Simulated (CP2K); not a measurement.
# Near-edge X-ray absorption of trimethylamine by TDDFT

Where do the core excitations of trimethylamine lie (N K edge), and which settings decide that?

Main program and level: CP2K 2026.2; linear-response TDDFT with core-valence separation, all-electron GAPW.

**1. The structure**

Bond lengths: C1–N2 1.462 Å, N2–C3 1.462 Å, N2–C4 1.462 Å, C1–H5 1.096 Å, C1–H6 1.096 Å, C1–H7 1.096 Å, C3–H8 1.096 Å, C3–H9 1.096 Å, C3–H10 1.096 Å, C4–H11 1.096 Å, C4–H12 1.096 Å, C4–H13 1.096 Å. Angles: C1–N2–C3 110.5°, C1–N2–C4 110.4°, C3–N2–C4 110.5°, N2–C1–H5 112.3°, N2–C1–H6 110.5°, N2–C1–H7 110.6°, H5–C1–H6 108.3°, H5–C1–H7 108.3°, H6–C1–H7 106.6°, N2–C3–H8 112.3°, N2–C3–H9 110.5°, N2–C3–H10 110.5°, H8–C3–H9 108.3°, H8–C3–H10 108.3°.

**2. Geometry**

The start structure is a rough guess, built from the bonding pattern.

The input, run.inp:

```
&GLOBAL
  PROJECT mol
  RUN_TYPE GEO_OPT
  PRINT_LEVEL LOW
  PREFERRED_DIAG_LIBRARY SCALAPACK
&END GLOBAL
&MOTION
  &GEO_OPT
    OPTIMIZER BFGS
    MAX_ITER 60
    MAX_FORCE 6.0E-4
    MAX_DR 6.0E-3
    RMS_DR 3.0E-3
  &END GEO_OPT
&END MOTION
&FORCE_EVAL
  &DFT
    BASIS_SET_FILE_NAME BASIS_MOLOPT_UZH
    POTENTIAL_FILE_NAME POTENTIAL_UZH
    CHARGE 0
    &MGRID
      CUTOFF 320
      REL_CUTOFF 40
    &END MGRID
    &SCF
      EPS_SCF 1.0E-6
      MAX_SCF 60
    &END SCF
    &XC
      &XC_FUNCTIONAL PBE
      &END XC_FUNCTIONAL
    &END XC
  &END DFT
  &SUBSYS
    &CELL
      ABC 11 11 11
      PERIODIC XYZ
    &END CELL
    &TOPOLOGY
      &CENTER_COORDINATES
      &END CENTER_COORDINATES
    &END TOPOLOGY
    &COORD
      C    -0.360300    1.306300    0.298900
      N    -0.145000   -0.130600    0.465100
      C     1.272700   -0.455800    0.313400
      C    -0.947800   -0.882400   -0.498800
      H    -0.064000    1.658100   -0.696000
      H     0.208500    1.869500    1.047300
      H    -1.415700    1.557500    0.453200
      H     1.654100   -0.195900   -0.680800
      H     1.441600   -1.525800    0.478500
      H     1.871300    0.075100    1.062000
      H    -0.682100   -0.644700   -1.535300
      H    -0.819400   -1.960200   -0.348500
      H    -2.013900   -0.671200   -0.359100
    &END COORD
    &KIND C
      BASIS_SET TZV2P-MOLOPT-PBE-GTH-q4
      POTENTIAL GTH-PBE-q4
    &END KIND
    &KIND N
      BASIS_SET TZV2P-MOLOPT-PBE-GTH-q5
      POTENTIAL GTH-PBE-q5
    &END KIND
    &KIND H
      BASIS_SET TZV2P-MOLOPT-PBE-GTH-q1
      POTENTIAL GTH-PBE-q1
    &END KIND
  &END SUBSYS
&END FORCE_EVAL
```

On the command line:

```
$ OMP_NUM_THREADS=4 cp2k.psmp -i run.inp -o run.out
```

Numbers of over 12 decimals in the logs are rounded to 6 here.

The program printed:

```text
 [... set-up and first SCF ...]
    13 DIIS/Diag.  0.15E-05    0.5     0.00000072       -32.3534197170 -2.17E-12
  *** SCF run converged in    13 steps ***
  Electronic density on regular grids:        -26.0000000001       -0.0000000001
  Core density on regular grids:               25.9999999982       -0.0000000018
  Total charge density on r-space grids:       -0.0000000019
  Total charge density g-space grids:          -0.0000000019
  Overlap energy of the core charge distribution:               2.47837e-06
[...]
Total charge density on r-space grids:       -0.0000000018
  Total charge density g-space grids:          -0.0000000018
  Overlap energy of the core charge distribution:               2.04049e-06
  Self energy of the core charge distribution:                -77.499389
  Core Hamiltonian energy:                                     24.403438
  Hartree energy:                                              31.758195
  Exchange-correlation energy:                                -11.016467
  Total energy:                                               -32.354221
 ENERGY| Total FORCE_EVAL ( QS ) energy [hartree]            -32.354221
```

It took 37 s on 4 threads of Arm Neoverse V1, shared host; peak memory 0.8 GiB.

The optimisation converged. Bond lengths (Å): C1–N2 1.461, N2–C3 1.462, N2–C4 1.462, C–H 1.098 to 1.114.

**3. N K edge, PBEh(45%), aug-cc-pVDZ**

One atom of each bonding pattern is excited: N2 (bonded to 3 C).

The input, run.inp:

```
&GLOBAL
  PROJECT mol
  RUN_TYPE ENERGY
  PRINT_LEVEL LOW
  PREFERRED_DIAG_LIBRARY SCALAPACK
&END GLOBAL
&FORCE_EVAL
  &DFT
    BASIS_SET_FILE_NAME EMSL_BASIS_SETS
    POTENTIAL_FILE_NAME POTENTIAL
    AUTO_BASIS RI_XAS MEDIUM
    CHARGE 0
    &MGRID
      CUTOFF 300
      REL_CUTOFF 50
      NGRIDS 5
    &END MGRID
    &QS
      METHOD GAPW
    &END QS
    &POISSON
      PERIODIC NONE
      PSOLVER WAVELET
    &END POISSON
    &SCF
      SCF_GUESS ATOMIC
      EPS_SCF 1.0E-07
      MAX_SCF 60
    &END SCF
    &XC
      &XC_FUNCTIONAL
        &HYB_GGA_XC_PBEH
          _BETA 0.45
        &END HYB_GGA_XC_PBEH
      &END XC_FUNCTIONAL
      &HF
        FRACTION 0.45
        &MEMORY
          MAX_MEMORY 6000
        &END MEMORY
      &END HF
    &END XC
    &XAS_TDP
      &DONOR_STATES
        DEFINE_EXCITED BY_INDEX
        ATOM_LIST 2
        STATE_TYPES 1s
        N_SEARCH 4
        LOCALIZE
      &END DONOR_STATES
      TAMM_DANCOFF T
      N_EXCITED 30
      GRID N 150 200
      &KERNEL
        RI_REGION 3
        &XC_FUNCTIONAL
          &HYB_GGA_XC_PBEH
            _BETA 0.45
          &END HYB_GGA_XC_PBEH
        &END XC_FUNCTIONAL
        &EXACT_EXCHANGE
          FRACTION 0.45
        &END EXACT_EXCHANGE
      &END KERNEL
    &END XAS_TDP
    &LOCALIZE
    &END LOCALIZE
  &END DFT
  &SUBSYS
    &CELL
      ABC 12 12 12
      PERIODIC NONE
    &END CELL
    &TOPOLOGY
      &CENTER_COORDINATES
      &END CENTER_COORDINATES
    &END TOPOLOGY
    &COORD
      C    -0.360299    1.304274    0.304523
      N    -0.147653   -0.131916    0.470340
      C     1.269325   -0.457251    0.317894
      C    -0.949202   -0.882413   -0.494295
      H    -0.060962    1.666709   -0.705483
      H     0.223611    1.857844    1.052341
      H    -1.423005    1.542340    0.449374
      H     1.662544   -0.195228   -0.690926
      H     1.424772   -1.533637    0.473787
      H     1.860803    0.088819    1.065518
      H    -0.682465   -0.644696   -1.549373
      H    -0.803057   -1.960575   -0.341350
      H    -2.014411   -0.654269   -0.352351
    &END COORD
    &KIND C
      BASIS_SET aug-cc-pVDZ
      POTENTIAL ALL
    &END KIND
    &KIND N
      BASIS_SET aug-cc-pVDZ
      POTENTIAL ALL
    &END KIND
    &KIND H
      BASIS_SET aug-cc-pVDZ
      POTENTIAL ALL
    &END KIND
  &END SUBSYS
&END FORCE_EVAL
```

The program printed:

```text
[banner, memory and clock lines left out]
 [... set-up lines ...]
 [... banner ...]
 TOTAL NUMBERS AND MAXIMUM NUMBERS
  Total number of            - Atomic kinds:                                   3
                             - Atoms:                                         13
                             - Shell sets:                                    77
                             - Shells:                                        81
                             - Primitive Cartesian functions:                131
                             - Cartesian basis functions:                    181
                             - Spherical basis functions:                    173
  Maximum angular momentum of the orbital basis functions:                     2
 SCF PARAMETERS         Density guess:                                    ATOMIC
                        max_scf:                                              60
                        max_scf_history:                                       0
                        max_diis:                                              4
                        eps_scf:                                        1.00E-07
                        eps_scf_history:                                0.00E+00
                        eps_diis:                                       1.00E-01
                        eps_eigval:                                     1.00E-05
                        level_shift [a.u.]:                             0.000000
                        Mixing method:                           DIRECT_P_MIXING
                        No outer SCF
 Extrapolation method: initial_guess
 Number of electrons:                                                         34
 Number of occupied orbitals:                                                 17
 Number of molecular orbitals:                                                17
 Number of orbital functions:                                                173
 Number of independent orbital functions:                                    173
 SCF WAVEFUNCTION OPTIMIZATION
  Step     Update method      Time    Convergence         Total energy    Change
     1 P_Mix/Diag. 0.40E+00    7.4     0.53464350      -175.3229356169 -1.75E+02
     2 P_Mix/Diag. 0.40E+00    1.6     0.32151229      -174.7317783359  5.91E-01
     3 P_Mix/Diag. 0.40E+00    1.7     0.19606027      -174.4903959832  2.41E-01
     4 P_Mix/Diag. 0.40E+00    1.6     0.11941029      -174.3891259276  1.01E-01
     5 P_Mix/Diag. 0.40E+00    1.7     0.07264682      -174.3445172952  4.46E-02
     6 DIIS/Diag.  0.31E-02    1.7     0.04984615      -174.3237267846  2.08E-02
     7 DIIS/Diag.  0.90E-03    1.7     0.00122186      -174.3013822199  2.23E-02
     8 DIIS/Diag.  0.49E-03    1.6     0.00045215      -174.3013830764 -8.57E-07
     9 DIIS/Diag.  0.16E-03    1.6     0.00047867      -174.3013832349 -1.58E-07
    10 DIIS/Diag.  0.83E-04    1.6     0.00024471      -174.3013832609 -2.60E-08
    11 DIIS/Diag.  0.90E-05    1.7     0.00000509      -174.3013833059 -4.50E-08
    12 DIIS/Diag.  0.62E-05    1.6     0.00000584      -174.3013833060 -1.79E-10
    13 DIIS/Diag.  0.80E-06    1.6     0.00000114      -174.3013833061 -5.27E-11
    14 DIIS/Diag.  0.93E-06    1.6     0.00000043      -174.3013833061 -1.05E-12
    15 DIIS/Diag.  0.22E-06    1.6     0.00000010      -174.3013833061 -6.82E-13
  *** SCF run converged in    15 steps ***
  Electronic density on regular grids:        -26.4641122770        7.5358877230
  Core density on regular grids:               34.0000000000       -0.0000000000
  Hard and soft densities (Lebedev):         -177.0083318344     -169.4724439293
  Total Rho_soft + Rho1_hard - Rho1_soft      -34.0000001821
  Total charge density (r-space):              -0.0000001821
  Total Rho_soft + Rho0_soft (g-space):        -0.0000002398
  Overlap energy of the core charge distribution:               5.66887e-06
  Self energy of the core charge distribution:               -147.832082
  Core Hamiltonian energy:                                    -24.875857
  Hartree energy:                                              57.113813
  Exchange-correlation energy:                                 -6.677358
  Hartree-Fock Exchange energy:                               -11.397604
  GAPW| Exc from hard and soft atomic rho1:                    -8.274629
  GAPW| local Eh = 1 center integrals:                        -32.357672
  Total energy:                                              -174.301383
  !===========================================================================!
  !                              XAS TDP                                      !
  !    Starting TDDFPT driven X-rays absorption spectroscopy calculations     !
  !===========================================================================!
  # Create and initialize the XAS_TDP environment
 LOCALIZE| The spread relative to a set of orbitals is computed
 LOCALIZE| Orbitals to be localized: Those with index between          1 and        4
 LOCALIZE| Spread defined by the Berry phase operator
 LOCALIZE| Optimal unitary transformation generated by Jacobi algorithm
  XAS_TDP| Reference calculation: Restricted Closed-Shell Kohn-Sham
  XAS_TDP| Tamm-Dancoff Approximation (TDA): On
  XAS_TDP| Transition Dipole Representation: VELOCITY
  XAS_TDP| EPS_PGF_XAS: 1.0E-05 (= EPS_PGF_ORB)
  XAS_TDP| EPS_FILTER: 1.0E-10
  XAS_TDP| Radial Grid(s) Info: Kind,  na,  nr
                                   N, 150, 200
  XAS_TDP| RI Region's Radius:  3.00 Ang
  XAS_TDP| XC Kernel Functional(s) used for the kernel:
 [... set-up lines ...]
  XAS_TDP| Exact Exchange Kernel: Yes
  EXACT_EXCHANGE| Scale: 0.450
  EXACT_EXCHANGE| Potential : Coulomb
  EXACT_EXCHANGE| EPS_SCREENING: 1.0E-08
  XAS_TDP| Overlap matrix occupation:  1.00
  # Localizing core orbitals for better identification
    Spread Functional     sum_in -w_i ln(|z_in|^2)    sum_in w_i(1-|z_in|^2)
                          sum_in w_i(1-|z_in|^2)/n
    Initial Spread (Berry) :                 5.3236170677        5.1270389123
                                             1.2817597281
    Localization by iterative Jacobi rotation
    Localization  for spin   1 converged in      3 iterations
    Spread Functional     sum_in -w_i ln(|z_in|^2)    sum_in w_i(1-|z_in|^2)
                          sum_in w_i(1-|z_in|^2)/n
    Total Spread (Berry) :                   0.3660978492        0.3656621892
                                             0.0914155473
  # Diagonalize localized MOs wrt the KS matrix in the subspace of each excited
    atom for better donor state identification.
  # Assign the relevant subset of the    4  lowest energy MOs to excited atoms
                    Associated    Associated        Distance to   MO spread (Ang^2)
  Spin  MO index    atom index     atom kind    MO center (Ang)   -w_i ln(|z_ij|^2)
     1         1             2             N          1.367E-04           1.984E-02
  # Integrating the xc kernel on the atomic grids ...
      Excited atom, natoms in RI_REGION:
                 2                   13
  # Computing the RI 3-center Coulomb integrals ...
  # Computing the RI 3-center Exchange integrals for batch    1(/   1) of 1 atoms of kind: N
  # Start of calculations for donor state of type 1s for atom   2 of kind N
    The following localized MO(s) have been associated with the donor state(s)
    based on the overlap with the components of a minimal STO basis:
                                             Spin   MO index     overlap(sum)
                                                1          1          0.99479
    The next best overlap for spin 1 is 0.00000 for MO with index    1
    Mulliken population analysis retricted to the associated MO(s) yields:
                                                  Spin  MO index     charge
                                                     1         1      0.995
    Calculations done:
    First singlet XAS excitation energy (eV):                398.641341
  !===========================================================================!
  !     End of TDDFPT driven X-rays absorption spectroscopy calculations      !
  !===========================================================================!
 ENERGY| Total FORCE_EVAL ( QS ) energy [hartree]           -174.301383
```

Wall time 35 s (4 threads); peak memory 1.8 GiB.

173 basis functions. The leading line of an atom is its first one with 35 % of the strongest within 2.5 eV of its lowest line over the strength cut. The first lines with a strength over 0.0015, states within 0.01 eV together:

```csv
atom,energy (eV),states,"strength, one atom"
N2 (bonded to 3 C),398.64,1,0.0022
,399.38,2,0.0116
,399.47,1,0.0019
,399.91,2,0.0147
,400.93,1,0.0101
,401.28,2,0.0491
,401.84,1,0.0036
```

On this uncorrected scale the thresholds (GW2X ionisation energy less its shift, from the run below) lie at N2 400.3 eV; lines above them are discretised continuum.

Broadened with Gaussians of full width 0.5 eV, alike atoms added (oscillator strength per eV; rows of zeros left out):

```csv
E (eV),sum
398.25,0.001
398.50,0.003
398.75,0.004
399.00,0.006
399.25,0.020
399.50,0.027
399.75,0.027
400.00,0.026
400.25,0.008
400.50,0.003
400.75,0.017
401.00,0.055
401.25,0.097
401.50,0.058
401.75,0.017
402.00,0.017
402.25,0.018
402.50,0.009
402.75,0.004
403.00,0.006
403.25,0.015
403.50,0.055
403.75,0.069
404.00,0.022
```

**4. GW2X correction, N K edge**

Changed: GW2X switched on. The orbitals of the earlier run with this functional and basis are copied in, so most of the SCF is skipped.

run.inp, as its differences from that of step 3:

```diff
@@ -25,3 +25,3 @@
     &SCF
-      SCF_GUESS ATOMIC
+      SCF_GUESS RESTART
       EPS_SCF 1.0E-07
@@ -64,2 +64,4 @@
       &END KERNEL
+      &GW2X
+      &END GW2X
     &END XAS_TDP
```

The program printed:

```text
 [... SCF ...]
 Total energy:                                              -174.301383
 [...]
  # Start of calculations for donor state of type 1s for atom   2 of kind N
    The following localized MO(s) have been associated with the donor state(s)
    based on the overlap with the components of a minimal STO basis:
                                             Spin   MO index     overlap(sum)
                                                1          1          0.99479
    The next best overlap for spin 1 is 0.00000 for MO with index    1
    Mulliken population analysis retricted to the associated MO(s) yields:
                                                  Spin  MO index     charge
                                                     1         1      0.995
    - GW2X correction for donor MO with spin  1 and MO index    1:
                             iteration                convergence (eV)
                                     1                       14.750998
                                     2                        3.130491
                                     3                        0.054718
                                     4                        0.000015
      Final GW2X shift for this donor MO (eV):   4.827647
    Calculations done:
    First singlet XAS excitation energy (eV):                403.468996
    Ionization potentials for XPS (GW2X):                    405.105902
  !===========================================================================!
  !     End of TDDFPT driven X-rays absorption spectroscopy calculations      !
  !===========================================================================!
 ENERGY| Total FORCE_EVAL ( QS ) energy [hartree]           -173.279801
```

The job ended after 13 s (4 threads; peak memory 1.8 GiB; 38 s of CPU time).

The closing ENERGY line (-173.280 Ha) differs from the SCF total energy (-174.301 Ha); it is printed after the GW2X step and isn't used here.

Against PBEh(45%) in aug-cc-pVDZ, the leading line moves by +4.83 eV, to 404.21 eV.

```csv
atom,GW2X shift (eV),core ionisation energy (eV),leading line (eV),term value (eV)
N2,4.83,405.11,404.21,0.90
```

**5. Another basis, N K edge**

Changed: basis from aug-cc-pVDZ to 6-311G**.

run.inp, as its differences from that of step 3:

```diff
@@ -93,3 +93,3 @@
     &KIND C
-      BASIS_SET aug-cc-pVDZ
+      BASIS_SET 6-311G**
       POTENTIAL ALL
@@ -97,3 +97,3 @@
     &KIND N
-      BASIS_SET aug-cc-pVDZ
+      BASIS_SET 6-311G**
       POTENTIAL ALL
@@ -101,3 +101,3 @@
     &KIND H
-      BASIS_SET aug-cc-pVDZ
+      BASIS_SET 6-311G**
       POTENTIAL ALL
```

The program printed:

```text
 [... SCF ...]
 Total energy:                                              -174.324298
 [...]
  # Start of calculations for donor state of type 1s for atom   2 of kind N
    The following localized MO(s) have been associated with the donor state(s)
    based on the overlap with the components of a minimal STO basis:
                                             Spin   MO index     overlap(sum)
                                                1          1          0.99893
    The next best overlap for spin 1 is 0.00000 for MO with index    1
    Mulliken population analysis retricted to the associated MO(s) yields:
                                                  Spin  MO index     charge
                                                     1         1      0.999
    Calculations done:
    First singlet XAS excitation energy (eV):                399.167140
  !===========================================================================!
  !     End of TDDFPT driven X-rays absorption spectroscopy calculations      !
  !===========================================================================!
 ENERGY| Total FORCE_EVAL ( QS ) energy [hartree]           -174.324298
```

The job ended after 25 s (4 threads; peak memory 1.4 GiB; 60 s of CPU time).

Against PBEh(45%) in aug-cc-pVDZ, the leading line moves by +0.72 eV, to 400.10 eV; the strength of N2's goes from 0.0116 to 0.0717, so the two may not be the same state. The next line of N2 over the strength cut lies 0.48 eV higher, against 0.09.

```csv
atom,energy (eV),states,"strength, one atom"
N2 (bonded to 3 C),400.08,1,0.0134
,400.10,2,0.0717
,400.58,3,0.0038
,402.07,2,0.0166
```

[end of part 1 of 2]

[Banner, clock and machine lines of the logs are left out without a mark of their own.]

[Logs are printed without paths, hosts, clocks, repeated set-up lines and the standing remarks that a program may print on its own settings, such as how far it seeks lower states.]

[Hosts, paths, dates, database ids (printed as entryN), source tags and the programs' standing remarks are cut or masked in the printed files.]
